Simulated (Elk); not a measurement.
## Magnetic state of ZnCu from several starts

A self-consistent run ends on one state, which hangs on the start. Several orders of ZnCu are started in Elk and their energies compared.

Main program and level: Elk 11.2.3 (patched build); PBE; all-electron APW+lo, Dirac cores, scalar-relativistic bands.

### 1. The structure

Symmetry: Pm-3m, No. 221, cubic system. The conventional cell has a = 2.945 Å, b = 2.945 Å, c = 2.945 Å, α = 90.00°, β = 90.00°, γ = 90.00°. Zn has 8 Cu at 2.55 Å nearest. Nearest to Cu lie 8 Zn at 2.55 Å. Farther neighbours are not listed.

Structure file:

```cif
data_structure
_symmetry_space_group_name_H-M 'Pm-3m'
_symmetry_Int_Tables_number 221
_cell_length_a 2.9450
_cell_length_b 2.9450
_cell_length_c 2.9450
_cell_angle_alpha 90.000
_cell_angle_beta 90.000
_cell_angle_gamma 90.000
_cell_volume 25.54
loop_
_atom_site_label
_atom_site_type_symbol
_atom_site_symmetry_multiplicity
_atom_site_Wyckoff_symbol
_atom_site_fract_x
_atom_site_fract_y
_atom_site_fract_z
_atom_site_occupancy
Zn1 Zn 1 b 0.50000 0.50000 0.50000 1
Cu1 Cu 1 a 0.00000 0.00000 0.00000 1
```

### 2. Run 1 (ferro +)

The parallel start comes first: it fits the smallest cell, keeps the most symmetry and shows whether parallel moments form.

Moments are seeded by fields in the spheres (the last three columns under atoms), set against the wanted direction and reduced each loop.

The input, elk.in:

```
tasks
  0
  33
  73

xctype
  20

rgkmax
  7.0

nempty
  12

swidth
  0.001837

reducebf
  0.5

epsengy
  1e-05

maxscl
  100

lmaxi
  3

spinpol
  .true.

sppath
  './'

avec
  5.56524343702 0.00000000000 0.00000000000
  0.00000000000 5.56524343702 0.00000000000
  0.00000000000 0.00000000000 5.56524343702

atoms
  2
  'Zn.in'
  1
  0.5000000000 0.5000000000 0.5000000000   0.000000 0.000000 0.000000
  'Cu.in'
  1
  0.0000000000 0.0000000000 0.0000000000   0.000000 0.000000 -0.025000

ngridk
  10 10 10

plot3d
  0 0 0
  1 0 0
  0 1 0
  0 0 1
  15 15 15
```

Run with:

```
OMP_NUM_THREADS=4 elk
```

Numbers of over 12 decimals in the logs are rounded to 6 here.

Log:

```text
Info(gndstate): no moment of its own; a second start begins; STATE.OUT holds the state before
Info(gndstate): the second start gave no lower state; one of another order, or behind a
 stronger field, isn't excluded
Warning(gndstate): core states of species 2 leak from the muffin-tin :   0.1726042350E-03

--- INFO.OUT ---
┌─────────────────────────┐
│ Elk code version 11.2.3 │
└─────────────────────────┘

All units are atomic (Hartree, Bohr, etc.)

┌─────────────────────────────────────────────────┐
│ Ground-state run starting from atomic densities │
└─────────────────────────────────────────────────┘

Lattice vectors :
   5.565243437       0.000000000       0.000000000
   0.000000000       5.565243437       0.000000000
   0.000000000       0.000000000       5.565243437

Reciprocal lattice vectors :
   1.129004576       0.000000000       0.000000000
   0.000000000       1.129004576       0.000000000
   0.000000000       0.000000000       1.129004576

Unit cell volume      :    172.3663553
Brillouin zone volume :    1.439087188

Muffin-tin inner radius fraction :   0.1000000000E-01

Nuclei treated as point charges

Species : 1 (Zn)
 parameters loaded from : Zn.in
 name : zinc
 nuclear charge    :   -30.00000000
 electronic charge :    30.00000000
 atomic mass :    119233.3130
 muffin-tin radius :    2.384821097
 number of radial points in muffin-tin :    993
 inner part over the whole radius :   0.9862241578E-02
 number on inner part of muffin-tin    :    701
 approximate nuclear radius :   0.7484757725E-04
 number of mesh points to nuclear radius :    337
 atomic positions (lattice), magnetic fields (Cartesian) :
  1 :   0.00000000  0.00000000  0.00000000    0.00000000  0.00000000  0.00000000

Species : 2 (Cu)
 parameters loaded from : Cu.in
 name : copper
 nuclear charge    :   -29.00000000
 electronic charge :    29.00000000
 atomic mass :    115837.2717
 muffin-tin radius :    2.384821097
 number of radial points in muffin-tin :    993
 inner part over the whole radius :   0.9911578135E-02
 number on inner part of muffin-tin    :    701
 approximate nuclear radius :   0.7406004541E-04
 number of mesh points to nuclear radius :    336
 atomic positions (lattice), magnetic fields (Cartesian) :
  1 :   0.50000000  0.50000000  0.50000000    0.00000000  0.00000000 -0.02500000

Total number of atoms per unit cell :    2
Total muffin-tin volume :    113.6281720
 ratio of muffin-tin to unit cell volume :   0.6592247764

Spin treatment :
 spin-polarised
 global magnetic field (Cartesian) :    0.000000000       0.000000000       0.000000000
 collinear magnetisation in z-direction

Number of Bravais lattice symmetries :   48
Number of crystal symmetries         :   48
Crystal has inversion symmetry
Real symmetric eigensolver will be used

k-point grid :     10    10    10
k-point offset :    0.000000000       0.000000000       0.000000000
k-point set is reduced with full crystal symmetry group
Total number of k-points :       56

Muffin-tin radius times maximum |G+k| :    7.000000000
 using average radius
Maximum |G+k| for APW functions       :    2.935230659
Maximum (1/2)|G+k|²                   :    4.307789509
Maximum |G| for potential and density :    12.00000000
Constant for pseudocharge density :    7
 order of it for each species :   14  14
 order of it for pair densities of each species (exact exchange by exxq0 0: 14) :   10  10
Radial integration step length :    1

G-vector grid sizes :     24    24    24
Number of G-vectors :     4945

Maximum angular momentum used for
 APW functions            :    8
 outer part of muffin-tin :    6
 inner part of muffin-tin :    3

Total nuclear charge    :   -59.00000000
Total core charge       :    24.00000000
Total valence charge    :    35.00000000
Total excess charge     :    0.000000000
Total electronic charge :    59.00000000

Effective Wigner radius, rₛ :   0.8868237032

Number of empty states         :     24
Total number of valence states :     84
Total number of core states    :     24

Third-order local-orbitals added for an l without core states : T
Total number of local-orbitals :     44

Exchange-correlation functional :     20     0     0
 Perdew-Burke-Ernzerhof, Phys. Rev. Lett. 77, 3865 (1996)
 gradient requirement :    1
 generalised gradient approximation (GGA)

Smearing type :    3
 Fermi-Dirac
Smearing width :   0.1837000000E-02
Effective electronic temperature (K) :    580.0787206

Mixing type :    3
 Broyden mixing, J. Phys. A: Math. Gen. 17, L317 (1984)

Kohn-Sham potential initialised from atomic data

┌──────────────────────────────┐
│ Self-consistent loop started │
└──────────────────────────────┘

┌─────────────────┐
│ Loop number : 1 │
└─────────────────┘

Energies :
 Fermi                       :     0.210704
 sum of occupied eigenvalues :     -1978.0941178536
 electron kinetic            :      3499.9058122750
 core electron kinetic       :      3114.5042430732
 Coulomb                     :     -6812.6920817072
 Coulomb potential           :     -5315.3918658841
 nuclear-nuclear             :     -569.16679158362
 electron-nuclear            :     -7191.5515782967
 Hartree                     :      948.02628817309
 Madelung                    :     -4154.9961487652
 xc potential                :     -162.55022254511
 xc effective B-field        :    -0.18680737544941E-01
 external B-field            :      0.000000
 exchange                    :     -135.30375081587
 correlation                 :     -2.856953
 electron entropic           :    -0.43611512598971E-03
 total energy                :     -3450.9474093335
 (external B-field energy excluded from total)

Density of states at Fermi energy :    41.52293801
 (states/Hartree/unit cell)

Estimated indirect band gap :   0.8882318549E-03
 from k-point 41 to k-point 45
Estimated direct band gap   :   0.6805087725E-02
 at k-point 49

Charges :
 core                        :    24.00000000
 valence                     :    35.00000000
 interstitial                :    2.121870499
 muffin-tins (core leakage)
  species : 1 (Zn)
   atom 1                    :    29.23706067     (  0.9408647185E-04)
  species : 2 (Cu)
   atom 1                    :    27.64106883     (  0.1929976811E-03)
 total in muffin-tins        :    56.87812950
 total calculated charge     :    58.99951413
 total charge                :    59.00000000
 error                       :   0.4858708157E-03

Moments :
 interstitial                :  -0.8301140335E-01
 muffin-tins
  species : 1 (Zn)
   atom 1                    :  -0.7750067284E-01
  species : 2 (Cu)
   atom 1                    :   0.8198673358
 total in muffin-tins        :   0.7423666630
 total moment                :   0.6593552596

┌─────────────────┐
│ Loop number : 2 │
└─────────────────┘

Energies :
 Fermi                       :     0.207264
 sum of occupied eigenvalues :     -1978.2421283790
 electron kinetic            :      3498.8612863081
 core electron kinetic       :      3113.4176403904
 Coulomb                     :     -6813.4588724207
 Coulomb potential           :     -5314.9529469192
 nuclear-nuclear             :     -569.16679158362
 electron-nuclear            :     -7193.5286309694
 Hartree                     :      949.23655013237
 Madelung                    :     -4155.9823989611
 xc potential                :     -162.09901634591
 xc effective B-field        :    -0.16918363645843E-01
 external B-field            :      0.000000
 exchange                    :     -135.37450293845
 correlation                 :     -2.857132
 electron entropic           :    -0.44446946058115E-03
 total energy                :     -3452.8296657395
 (external B-field energy excluded from total)

Density of states at Fermi energy :    42.81318859
 (states/Hartree/unit cell)

Estimated indirect band gap :   0.5689484869E-03
 from k-point 43 to k-point 34
Estimated direct band gap   :   0.5795761116E-02
 at k-point 49

Charges :
 core                        :    24.00000000
 valence                     :    35.00000000
 interstitial                :    2.098518768
 muffin-tins (core leakage)
  species : 1 (Zn)
   atom 1                    :    29.21391433     (  0.9400614160E-04)
  species : 2 (Cu)
   atom 1                    :    27.68756690     (  0.1915795105E-03)
 total in muffin-tins        :    56.90148123
 total calculated charge     :    58.99951780
 total charge                :    59.00000000
 error                       :   0.4822044745E-03

Moments :
 interstitial                :  -0.8351707721E-01
 muffin-tins
  species : 1 (Zn)
   atom 1                    :  -0.7743821746E-01
  species : 2 (Cu)
   atom 1                    :   0.7742624830
 total in muffin-tins        :   0.6968242656
 total moment                :   0.6133071883

RMS change in Kohn-Sham potential (target) :    4.455546062     (  0.1000000000E-05)
Absolute change in total energy (target)   :    1.882256406     (  0.1000000000E-04)

[... loops 3 to 31 left out ...]

┌──────────────────┐
│ Loop number : 32 │
└──────────────────┘

Energies :
 Fermi                       :     0.258882
 sum of occupied eigenvalues :     -1975.6016577930
 electron kinetic            :      3512.4353454383
 core electron kinetic       :      3114.3602463386
 Coulomb                     :     -6824.2499934066
 Coulomb potential           :     -5306.9357050672
 nuclear-nuclear             :     -569.16679158362
 electron-nuclear            :     -7223.1298022768
 Hartree                     :      968.04660045380
 Madelung                    :     -4170.7821408730
 xc potential                :     -181.10129816410
 xc effective B-field        :    -0.72269818217313E-12
 external B-field            :      0.000000
 exchange                    :     -136.46824860004
 correlation                 :     -2.860929
 electron entropic           :    -0.19842602809885E-03
 total energy                :     -3451.1440242821
 (external B-field energy excluded from total)

Density of states at Fermi energy :    16.75385204
 (states/Hartree/unit cell)

Estimated indirect band gap :   0.5641198043E-02
 from k-point 53 to k-point 24
Estimated direct band gap   :   0.7578810598E-01
 at k-point 44

Charges :
 core                        :    24.00000000
 valence                     :    35.00000000
 interstitial                :    1.753353413
 muffin-tins (core leakage)
  species : 1 (Zn)
   atom 1                    :    29.00831418     (  0.8891324863E-04)
  species : 2 (Cu)
   atom 1                    :    28.23833241     (  0.1726042346E-03)
 total in muffin-tins        :    57.24664659
 total calculated charge     :    58.99955585
 total charge                :    59.00000000
 error                       :   0.4441494787E-03

Moments :
 interstitial                :  -0.1121773942E-05
 muffin-tins
  species : 1 (Zn)
   atom 1                    :  -0.1494802827E-05
  species : 2 (Cu)
   atom 1                    :   0.5967595554E-06
 total in muffin-tins        :  -0.8980432714E-06
 total moment                :  -0.2019817214E-05

RMS change in Kohn-Sham potential (target) :   0.1733293062E-06 (  0.1000000000E-05)
Absolute change in total energy (target)   :   0.5918465831E-05 (  0.1000000000E-04)

Convergence targets achieved

┌──────────────────┐
│ Loop number : 33 │
└──────────────────┘

Energies :
 Fermi                       :     0.258882
 sum of occupied eigenvalues :     -1975.6016577738
 electron kinetic            :      3512.4353453909
 core electron kinetic       :      3114.3602463589
 Coulomb                     :     -6824.2499933164
 Coulomb potential           :     -5306.9357051061
 nuclear-nuclear             :     -569.16679158362
 electron-nuclear            :     -7223.1298020582
 Hartree                     :      968.04660032540
 Madelung                    :     -4170.7821407634
 xc potential                :     -181.10129805860
 xc effective B-field        :    -0.71264811153386E-12
 external B-field            :      0.000000
 exchange                    :     -136.46824859240
 correlation                 :     -2.860929
 electron entropic           :    -0.19842602900599E-03
 total energy                :     -3451.1440242317
 (external B-field energy excluded from total)

Density of states at Fermi energy :    16.75385212
 (states/Hartree/unit cell)

Estimated indirect band gap :   0.5641199573E-02
 from k-point 53 to k-point 24
Estimated direct band gap   :   0.7578810729E-01
 at k-point 44

Charges :
 core                        :    24.00000000
 valence                     :    35.00000000
 interstitial                :    1.753353415
 muffin-tins (core leakage)
  species : 1 (Zn)
   atom 1                    :    29.00831418     (  0.8891324923E-04)
  species : 2 (Cu)
   atom 1                    :    28.23833241     (  0.1726042350E-03)
 total in muffin-tins        :    57.24664659
 total calculated charge     :    58.99955585
 total charge                :    59.00000000
 error                       :   0.4441494802E-03

Moments :
 interstitial                :  -0.1114027461E-05
 muffin-tins
  species : 1 (Zn)
   atom 1                    :  -0.1484583660E-05
  species : 2 (Cu)
   atom 1                    :   0.5921749562E-06
 total in muffin-tins        :  -0.8924087035E-06
 total moment                :  -0.2006436165E-05

┌──────────────────────────────┐
│ Self-consistent loop stopped │
└──────────────────────────────┘

Warning : core states of species 2 leak from the muffin-tin :   0.1726042350E-03

Wrote STATE.OUT
```

Elapsed: 12 min, on 4 threads of Intel Xeon at 2.50GHz (Skylake/Cascade Lake), shared host; peak memory 0.26 GiB; 31 min of CPU time.

The moments died away, and this build then starts once more from a stronger push, within the same count of loops. That gave no lower state.

Numbers from this step:

```
final state : non-magnetic
```

After 33 cycles the seed has died away: no moment is left.

(Continued in part 2 of 2.)

[Logs and program files are shortened in this print: banners, set-up blocks, solver, clock and traceback lines can be left out without a mark of their own.]

[Logs are printed without paths, hosts, clocks, repeated set-up lines and the standing remarks that a program may print on its own settings, such as how far it seeks lower states.]

[Hosts, paths, dates, database ids (printed as entryN), source tags and the programs' standing remarks are cut or masked in the printed files.]

[Where a cell is said to come from a database of computed structures, the database is the Materials Project.]
